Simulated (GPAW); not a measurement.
## Work function of 1T-CaCl2 monolayer at several levels

Wanted: work functions and dipole of 1T-CaCl2 monolayer, with the cost of each level. Where a layer proves gapped, the work function hangs on where the smearing puts the Fermi level, and the band edges take its place.

Program: GPAW 26.7.0. Level of theory: GPAW, PAW setups; layer in a repeated cell with vacuum, relaxation of atoms and in-plane cell, in the first sound run; inputs show where later runs differ. Results are calculated unless marked as measured.

### 1. The starting structure

The cell holds 3 atoms: 2 Cl and 1 Ca. Cell: a = 3.762 Å, b = 3.762 Å, c = 21.247 Å, α = 90.0°, β = 90.0°, γ = 120.0°. Vacuum lies along c.

### 2. Relaxing the atoms

Forces are removed first; all later runs use this geometry.

run.py reads:

```python
import json
import numpy as np
from ase import Atoms
from ase.filters import FrechetCellFilter
from ase.optimize import BFGS
from gpaw import GPAW, PW

slab = Atoms(
    ['Cl', 'Ca', 'Cl'],
    positions=[
        [1.88123, 1.08613, 9.00000],
        [0.00000, 0.00000, 10.62366],
        [-0.00000, 2.17225, 12.24731]],
    cell=[[3.76245, 0.0, 0.0], [-1.88123, 3.25838, 0.0], [0.0, 0.0, 21.2473]],
    pbc=[True, True, True])

slab.calc = GPAW(mode=PW(600), xc='PBE', kpts={'size': (9, 9, 1), 'gamma': True},
                 occupations={'name': 'fermi-dirac', 'width': 0.05}, nbands='160%',
                 convergence={'density': 1e-05}, maxiter=200,
                 symmetry={'tolerance': 1e-3}, txt='slab.txt')
result = {}
# The in-plane cell is free; stress needs a cell that repeats along all three vectors
path = []
opt = BFGS(FrechetCellFilter(slab, mask=[1, 1, 0, 0, 0, 1]), maxstep=0.2)
opt.attach(lambda: path.append((slab.get_potential_energy(), slab.positions.tolist(), slab.get_forces().tolist())))
result['relaxed'] = bool(opt.run(fmax=0.02, steps=45))
result['path'] = path
result['cell'] = slab.cell.tolist()
print('in-plane lattice', slab.cell.cellpar().round(4)[[0, 1, 5]])
energy = slab.get_potential_energy()
fermi = slab.calc.get_fermi_level()
v = slab.calc.get_electrostatic_potential().mean((0, 1)) - fermi
n = slab.calc.get_pseudo_density().mean((0, 1))
L = slab.cell[2, 2]
z = np.arange(len(v)) * L / len(v)
low, high = slab.positions[:, 2].min(), slab.positions[:, 2].max()
below, above = np.interp([low - 6.8, high + 6.8], z, v)
slopes = [np.interp(x, z, np.gradient(v, z)) for x in (low - 6.8, high + 6.8)]
eps = np.array([[slab.calc.get_eigenvalues(k, s) for k in range(len(slab.calc.get_ibz_k_points()))]
                for s in range(slab.calc.get_number_of_spins())]) - fermi
top, bottom = eps[eps < 0].max(), eps[eps > 0].min()
dipole = slab.get_dipole_moment()[2]
print(f'energy {energy:.4f} eV, Fermi level {fermi:.4f} eV, dipole {dipole:.5f} e A')
print(f'potential 6.8 A off the faces, from the Fermi level: lower {below:.4f} eV, upper {above:.4f} eV')
print(f'slope of the potential there: lower {slopes[0]:.5f}, upper {slopes[1]:.5f} eV/A')
print(f'nearest levels on the mesh: {top:.4f} and {bottom:.4f} eV')
print('magnetic moment', round(slab.get_magnetic_moment(), 3))
result.update(energy=energy, fermi=fermi, dipole=dipole, below=below, above=above, slopes=slopes, edges=[top, bottom],
              z=z.tolist(), v=v.tolist(), n=n.tolist(), positions=slab.positions.tolist(),
              forces=slab.get_forces(apply_constraint=False).tolist(), moments=slab.get_magnetic_moments().tolist())
json.dump(result, open('result.json', 'w'))
```

The run is started by

```console
OMP_NUM_THREADS=1 OPENBLAS_NUM_THREADS=1 python run.py
```

The program printed:

```text
Step          Energy          fmax
BFGS:    0      -12.563802        0.834938
BFGS:    1      -12.585020        0.778039
BFGS:    2      -12.775533        0.473595
BFGS:    3      -12.785819        0.464971
BFGS:    4      -12.808500        0.382468
BFGS:    5      -12.830043        0.230561
BFGS:    6      -12.842782        0.096096
BFGS:    7      -12.844005        0.018440
in-plane lattice [  4.1396   4.1396 120.    ]
energy -12.8440 eV, Fermi level -3.0535 eV, dipole 0.00017 e A
potential 6.8 A off the faces, from the Fermi level: lower 5.2842 eV, upper 5.2838 eV
slope of the potential there: lower 0.00008, upper 0.00008 eV/A
nearest levels on the mesh: -2.8733 and 2.9368 eV
magnetic moment 0.0
```

Wall time 4.8 min (1 thread of Intel Xeon at 2.60GHz (Ice Lake), shared host); peak memory 0.39 GiB.

This step gave:

```
dipole along the normal                    : 1.67e-4 e·Å
levels nearest the Fermi level on the mesh : -2.873, 2.937 eV from the Fermi level
```

The electrostatic potential energy of an electron (without an applied field's), less the Fermi level, planar mean by z:

```csv
z (Å),"electrostatic potential energy of an electron (without an applied field's), less the Fermi level, planar mean (eV)"
0.0,5.28
0.5,5.28
1.0,5.28
1.5,5.28
2.0,5.28
2.5,5.28
3.0,5.28
3.5,5.28
4.0,5.28
4.5,5.28
5.0,5.28
5.5,5.28
6.0,5.28
6.5,5.28
7.0,5.26
7.5,5.18
8.0,4.74
8.5,2.43
9.0,-6.71
9.5,-7.20
10.0,-3.56
10.5,-8.98
11.0,-6.02
11.5,-3.82
12.0,-10.2
12.5,-0.948
13.0,4.05
13.5,5.05
14.0,5.24
14.5,5.27
15.0,5.28
15.5,5.28
16.0,5.28
16.5,5.28
17.0,5.28
17.5,5.28
18.0,5.28
18.5,5.28
19.0,5.28
19.5,5.28
20.0,5.28
20.5,5.28
21.0,5.28
```

The pseudo valence density, planar mean oscillates, so the rows of the table below give means over windows of 1 Å about each position, cut where the curve ends. Its maxima inside the range that stand out by 2 % of the span (Å: e/Å³): 9.0: 0.323, 9.5: 0.351, 10.7: 0.643, 11.7: 0.351, 12.2: 0.323. Its minima: 9.2: 0.309, 9.9: 0.308, 11.4: 0.308, 12.1: 0.309.

Table of pseudo valence density, planar mean by z; means over each step:

z (Å), pseudo valence density, planar mean (e/Å³) and a bar:
```
        5      0.000 
        6      0.000 
        7      0.002 
        8      0.051 ###
        9      0.292 ###################
       10      0.387 #########################
       11      0.458 ##############################
       12      0.320 #####################
       13      0.103 #######
       14      0.004 
       15      0.000 
       16      0.000
```

The relaxation lowered the energy of the cell by 0.280 eV (energies extrapolated to zero smearing; the optimiser's log prints free energies). The largest force left on a free atom is 0.0035 eV/Å.

### 3. Plane waves, PBE

With the geometry fixed, the planar mean of the potential gives the vacuum level on each side.

This step: GPAW, PAW setups; slab in vacuum (GPAW 26.7.0).

The cell differs from the one that the last finished run ended in (c 21.247 → 20.799 Å).

run.py, as its differences from that of step 2:

```diff
@@ -3,4 +3,2 @@
 from ase import Atoms
-from ase.filters import FrechetCellFilter
-from ase.optimize import BFGS
 from gpaw import GPAW, PW
@@ -10,21 +8,14 @@
     positions=[
-        [1.88123, 1.08613, 9.00000],
-        [0.00000, 0.00000, 10.62366],
-        [-0.00000, 2.17225, 12.24731]],
-    cell=[[3.76245, 0.0, 0.0], [-1.88123, 3.25838, 0.0], [0.0, 0.0, 21.2473]],
-    pbc=[True, True, True])
+        [2.06978, 1.19499, 9.00000],
+        [-0.00000, -0.00000, 10.39942],
+        [0.00000, 2.38997, 11.79884]],
+    cell=[[4.13955, 0.0, 0.0], [-2.06978, 3.58496, 0.0], [0.0, 0.0, 20.7988]],
+    pbc=[True, True, False])
 
-slab.calc = GPAW(mode=PW(600), xc='PBE', kpts={'size': (9, 9, 1), 'gamma': True},
+slab.calc = GPAW(mode=PW(400), xc='PBE', kpts={'size': (9, 9, 1), 'gamma': True},
                  occupations={'name': 'fermi-dirac', 'width': 0.05}, nbands='160%',
                  convergence={'density': 1e-05}, maxiter=200,
+                 poissonsolver={'dipolelayer': 'xy'},
                  symmetry={'tolerance': 1e-3}, txt='slab.txt')
 result = {}
-# The in-plane cell is free; stress needs a cell that repeats along all three vectors
-path = []
-opt = BFGS(FrechetCellFilter(slab, mask=[1, 1, 0, 0, 0, 1]), maxstep=0.2)
-opt.attach(lambda: path.append((slab.get_potential_energy(), slab.positions.tolist(), slab.get_forces().tolist())))
-result['relaxed'] = bool(opt.run(fmax=0.02, steps=45))
-result['path'] = path
-result['cell'] = slab.cell.tolist()
-print('in-plane lattice', slab.cell.cellpar().round(4)[[0, 1, 5]])
 energy = slab.get_potential_energy()
```

The program printed:

```text
energy -12.7607 eV, Fermi level -3.1367 eV, dipole 0.00046 e A
potential 6.8 A off the faces, from the Fermi level: lower 5.4182 eV, upper 5.4129 eV
slope of the potential there: lower -0.00001, upper 0.00001 eV/A
nearest levels on the mesh: -2.7430 and 3.0665 eV
magnetic moment 0.0
```

Elapsed: 16 s, on 1 thread; peak memory 0.21 GiB.

Numbers from this step:

* dipole along the normal: 4.58e-4 e·Å
* levels nearest the Fermi level on the mesh: -2.743, 3.066 eV from the Fermi level
* upper work function: 5.413 eV
* lower work function: 5.418 eV
* upper ionisation energy: 8.156 eV

The electrostatic potential energy of an electron (without an applied field's), less the Fermi level, planar mean by z:

```csv
z (Å),"electrostatic potential energy of an electron (without an applied field's), less the Fermi level, planar mean (eV)"
0.0,5.42
0.5,5.42
1.0,5.42
1.5,5.42
2.0,5.42
2.5,5.42
3.0,5.42
3.5,5.42
4.0,5.42
4.5,5.42
5.0,5.42
5.5,5.42
6.0,5.42
6.5,5.41
7.0,5.38
7.5,5.20
8.0,4.27
8.5,-0.449
9.0,-10.1
9.5,-3.91
10.0,-5.59
10.5,-9.04
11.0,-3.59
11.5,-6.66
12.0,-7.08
12.5,2.30
13.0,4.83
13.5,5.30
14.0,5.39
14.5,5.41
15.0,5.41
15.5,5.41
16.0,5.41
16.5,5.41
17.0,5.41
17.5,5.41
18.0,5.41
18.5,5.41
19.0,5.41
19.5,5.41
20.0,5.41
20.5,5.41
```

The pseudo valence density, planar mean oscillates, so the rows of the table below give means over windows of 1 Å about each position, cut where the curve ends. Its maxima inside the range that stand out by 2 % of the span (Å: e/Å³): 9.3: 0.351, 10.4: 0.661, 11.5: 0.351. Its minima: 9.7: 0.309, 11.0: 0.309.

The pseudo valence density, planar mean by z; means over each step:

z (Å), pseudo valence density, planar mean (e/Å³) and a bar:
```
        5      0.000 
        6      0.000 
        7      0.004 
        8      0.097 ######
        9      0.318 #####################
       10      0.450 ##############################
       11      0.395 ##########################
       12      0.293 ####################
       13      0.057 ####
       14      0.002 
       15      0.000 
       16      0.000
```

The layer is gapped, so the Fermi level lies somewhere inside the gap, set by smearing and numerics, and these work functions are no property of the material; the band edges below the vacuum level are. The potential is flat to 7.2e-6 eV/Å where it is read, so the vacuum is wide enough.

### 4. Self-consistent run: xc = "vdW-DF2"

The same geometry under vdW-DF2, to see how far the functional moves the levels against the vacuum (the van der Waals functionals take revPBE setups).

run.py, as its differences from that of step 3:

```diff
@@ -14,3 +14,3 @@
 
-slab.calc = GPAW(mode=PW(400), xc='PBE', kpts={'size': (9, 9, 1), 'gamma': True},
+slab.calc = GPAW(mode=PW(400), xc='vdW-DF2', kpts={'size': (9, 9, 1), 'gamma': True},
                  occupations={'name': 'fermi-dirac', 'width': 0.05}, nbands='160%',
```

The program printed:

```text
energy -108.3577 eV, Fermi level -3.2862 eV, dipole 0.00046 e A
potential 6.8 A off the faces, from the Fermi level: lower 5.6164 eV, upper 5.6112 eV
slope of the potential there: lower -0.00001, upper 0.00001 eV/A
nearest levels on the mesh: -2.9300 and 1.7052 eV
magnetic moment 0.0
```

Run time: 28 s. Hardware: 1 thread; peak memory 0.41 GiB.

This step gave:

| Property | Result |
| --- | --- |
| levels nearest the Fermi level on the mesh | -2.930, 1.705 eV from the Fermi level |
| upper work function | 5.611 eV |
| lower work function | 5.616 eV |
| upper ionisation energy | 8.541 eV |

Electrostatic potential energy of an electron (without an applied field's), less the Fermi level, planar mean against z:

```csv
z (Å),"electrostatic potential energy of an electron (without an applied field's), less the Fermi level, planar mean (eV)"
0,5.61
1,5.62
2,5.62
3,5.62
4,5.62
5,5.62
6,5.61
7,5.57
8,4.40
9,-10.0
10,-5.70
11,-3.68
12,-7.02
13,4.98
14,5.59
15,5.61
16,5.61
17,5.61
18,5.61
19,5.61
20,5.61
```

Pseudo valence density, planar mean against z:

```csv
z (Å),"pseudo valence density, planar mean (e/Å³)"
0.00,0
0.65,0
1.08,0
1.73,0
2.17,0
2.82,0
3.25,6.6e-7
3.90,0
4.55,2.7e-6
4.98,6.6e-6
5.63,3.4e-5
6.07,1.3e-4
6.72,0.00109
7.15,0.00445
7.80,0.0368
8.45,0.238
8.88,0.314
9.53,0.321
9.97,0.385
10.62,0.556
11.05,0.307
11.70,0.323
12.13,0.316
12.78,0.0736
13.43,0.00896
13.87,0.00220
14.52,2.7e-4
14.95,6.9e-5
15.60,9.7e-6
16.03,2.7e-6
16.68,1.3e-6
17.33,0
17.77,0
18.42,0
18.85,0
19.50,0
19.93,0
20.58,0
```

Force by atom:

```csv
atom,x (eV/Å),y (eV/Å),z (eV/Å),size
Cl1,0.000,0.000,-0.193,0.193
Ca2,0.000,0.000,0.000,0.000
Cl3,0.000,0.000,0.193,0.193
```

The highest filled level lies 2.93 eV under the Fermi level, so the ionisation energy from the upper face is 5.611 + 2.93 = 8.541 eV, against 8.156 eV in the base run. The gap on the mesh falls from 5.81 to 4.64 eV, more than a change of this kind should bring; an empty state of the vacuum under the conduction band is the likely cause.

### 5. Self-consistent run: xc = "revPBE"

The same geometry under revPBE, to see how far the functional moves the levels against the vacuum.

run.py, as its differences from that of step 4:

```diff
@@ -14,3 +14,3 @@
 
-slab.calc = GPAW(mode=PW(400), xc='vdW-DF2', kpts={'size': (9, 9, 1), 'gamma': True},
+slab.calc = GPAW(mode=PW(400), xc='revPBE', kpts={'size': (9, 9, 1), 'gamma': True},
                  occupations={'name': 'fermi-dirac', 'width': 0.05}, nbands='160%',
```

The program printed:

```text
energy -12.2081 eV, Fermi level -3.0405 eV, dipole 0.00046 e A
potential 6.8 A off the faces, from the Fermi level: lower 5.3234 eV, upper 5.3181 eV
slope of the potential there: lower -0.00001, upper 0.00001 eV/A
nearest levels on the mesh: -2.7622 and 3.1682 eV
magnetic moment 0.0
```

Wall time 16 s (1 thread); peak memory 0.21 GiB.

Numbers from this step:

```yaml
levels_nearest_the_fermi_level_on_the_mesh: -2.762, 3.168 eV from the Fermi level
upper_work_function: 5.318 eV
lower_work_function: 5.323 eV
upper_ionisation_energy: 8.080 eV
```

The highest filled level lies 2.76 eV under the Fermi level, so the ionisation energy from the upper face is 5.318 + 2.76 = 8.080 eV, against 8.156 eV in the base run.

### 6. OptPBE vdW: xc = "optPBE-vdW"

The same geometry under optPBE-vdW, to see how far the functional moves the levels against the vacuum (the van der Waals functionals take revPBE setups).

run.py, as its differences from that of step 5:

```diff
@@ -14,3 +14,3 @@
 
-slab.calc = GPAW(mode=PW(400), xc='revPBE', kpts={'size': (9, 9, 1), 'gamma': True},
+slab.calc = GPAW(mode=PW(400), xc='optPBE-vdW', kpts={'size': (9, 9, 1), 'gamma': True},
                  occupations={'name': 'fermi-dirac', 'width': 0.05}, nbands='160%',
```

The program printed:

```text
energy -31.0613 eV, Fermi level -3.1803 eV, dipole 0.00046 e A
potential 6.8 A off the faces, from the Fermi level: lower 5.4921 eV, upper 5.4869 eV
slope of the potential there: lower -0.00001, upper 0.00001 eV/A
nearest levels on the mesh: -2.8750 and 2.9539 eV
magnetic moment 0.0
```

Elapsed: 26 s, on 1 thread; peak memory 0.41 GiB.

Numbers from this step:

* dipole along the normal: 4.57e-4 e·Å
* levels nearest the Fermi level on the mesh: -2.875, 2.954 eV from the Fermi level
* upper work function: 5.487 eV
* lower work function: 5.492 eV
* upper ionisation energy: 8.362 eV

The highest filled level lies 2.88 eV under the Fermi level, so the ionisation energy from the upper face is 5.487 + 2.88 = 8.362 eV, against 8.156 eV in the base run.

### 7. Self-consistent run: xc = "RPBE"

The same geometry under RPBE, to see how far the functional moves the levels against the vacuum.

run.py, as its differences from that of step 6:

```diff
@@ -14,3 +14,3 @@
 
-slab.calc = GPAW(mode=PW(400), xc='optPBE-vdW', kpts={'size': (9, 9, 1), 'gamma': True},
+slab.calc = GPAW(mode=PW(400), xc='RPBE', kpts={'size': (9, 9, 1), 'gamma': True},
                  occupations={'name': 'fermi-dirac', 'width': 0.05}, nbands='160%',
```

The program printed:

```text
energy -12.1838 eV, Fermi level -3.0262 eV, dipole 0.00046 e A
potential 6.8 A off the faces, from the Fermi level: lower 5.3173 eV, upper 5.3120 eV
slope of the potential there: lower -0.00001, upper 0.00001 eV/A
nearest levels on the mesh: -2.7812 and 3.1744 eV
magnetic moment 0.0
```

Wall time 16 s (1 thread); peak memory 0.21 GiB.

This step gave:

```
levels nearest the Fermi level on the mesh : -2.781, 3.174 eV from the Fermi level
upper work function                        : 5.312 eV
lower work function                        : 5.317 eV
upper ionisation energy                    : 8.093 eV
```

The electrostatic potential energy of an electron (without an applied field's), less the Fermi level, planar mean by z:

```csv
z (Å),"electrostatic potential energy of an electron (without an applied field's), less the Fermi level, planar mean (eV)"
0.0,5.31
0.5,5.32
1.0,5.32
1.5,5.32
2.0,5.32
2.5,5.32
3.0,5.32
3.5,5.32
4.0,5.32
4.5,5.32
5.0,5.32
5.5,5.32
6.0,5.32
6.5,5.31
7.0,5.27
7.5,5.09
8.0,4.16
8.5,-0.561
9.0,-10.2
9.5,-4.06
10.0,-5.76
10.5,-9.21
11.0,-3.76
11.5,-6.81
12.0,-7.21
12.5,2.19
13.0,4.72
13.5,5.20
14.0,5.29
14.5,5.31
15.0,5.31
15.5,5.31
16.0,5.31
16.5,5.31
17.0,5.31
17.5,5.31
18.0,5.31
18.5,5.31
19.0,5.31
19.5,5.31
20.0,5.31
20.5,5.31
```

The highest filled level lies 2.78 eV under the Fermi level, so the ionisation energy from the upper face is 5.312 + 2.78 = 8.093 eV, against 8.156 eV in the base run.

### 8. Self-consistent run: xc = "LDA"

The same geometry under LDA, to see how far the functional moves the levels against the vacuum.

run.py, as its differences from that of step 7:

```diff
@@ -14,3 +14,3 @@
 
-slab.calc = GPAW(mode=PW(400), xc='RPBE', kpts={'size': (9, 9, 1), 'gamma': True},
+slab.calc = GPAW(mode=PW(400), xc='LDA', kpts={'size': (9, 9, 1), 'gamma': True},
                  occupations={'name': 'fermi-dirac', 'width': 0.05}, nbands='160%',
```

The program printed:

```text
energy -13.8395 eV, Fermi level -3.3769 eV, dipole 0.00046 e A
potential 6.8 A off the faces, from the Fermi level: lower 5.6483 eV, upper 5.6431 eV
slope of the potential there: lower -0.00001, upper 0.00001 eV/A
nearest levels on the mesh: -2.6873 and 2.8772 eV
magnetic moment 0.0
```

Wall time 14 s (1 thread); peak memory 0.21 GiB.

This step gave:

* dipole along the normal: 4.58e-4 e·Å
* levels nearest the Fermi level on the mesh: -2.687, 2.877 eV from the Fermi level
* upper work function: 5.643 eV
* lower work function: 5.648 eV
* upper ionisation energy: 8.330 eV

The electrostatic potential energy of an electron (without an applied field's), less the Fermi level, planar mean by z:

z (Å), electrostatic potential energy of an electron (without an applied field's), less the Fermi level, planar mean (eV) and a bar from the least value:
```
        0       5.65 ##############################
        1       5.65 ##############################
        2       5.65 ##############################
        3       5.65 ##############################
        4       5.65 ##############################
        5       5.65 ##############################
        6       5.65 ##############################
        7       5.61 ##############################
        8       4.49 ############################
        9      -9.81 
       10      -5.26 #########
       11      -3.28 #############
       12      -6.84 ######
       13       5.06 #############################
       14       5.62 ##############################
       15       5.64 ##############################
       16       5.64 ##############################
       17       5.64 ##############################
       18       5.64 ##############################
       19       5.64 ##############################
       20       5.64 ##############################
```

The highest filled level lies 2.69 eV under the Fermi level, so the ionisation energy from the upper face is 5.643 + 2.69 = 8.330 eV, against 8.156 eV in the base run.

[end of part 1 of 2]

[Logs are printed without paths, hosts, clocks, repeated set-up lines and the standing remarks that a program may print on its own settings, such as how far it seeks lower states.]

[Hosts, paths, dates, database ids (printed as entryN), source tags and the programs' standing remarks are cut or masked in the printed files.]
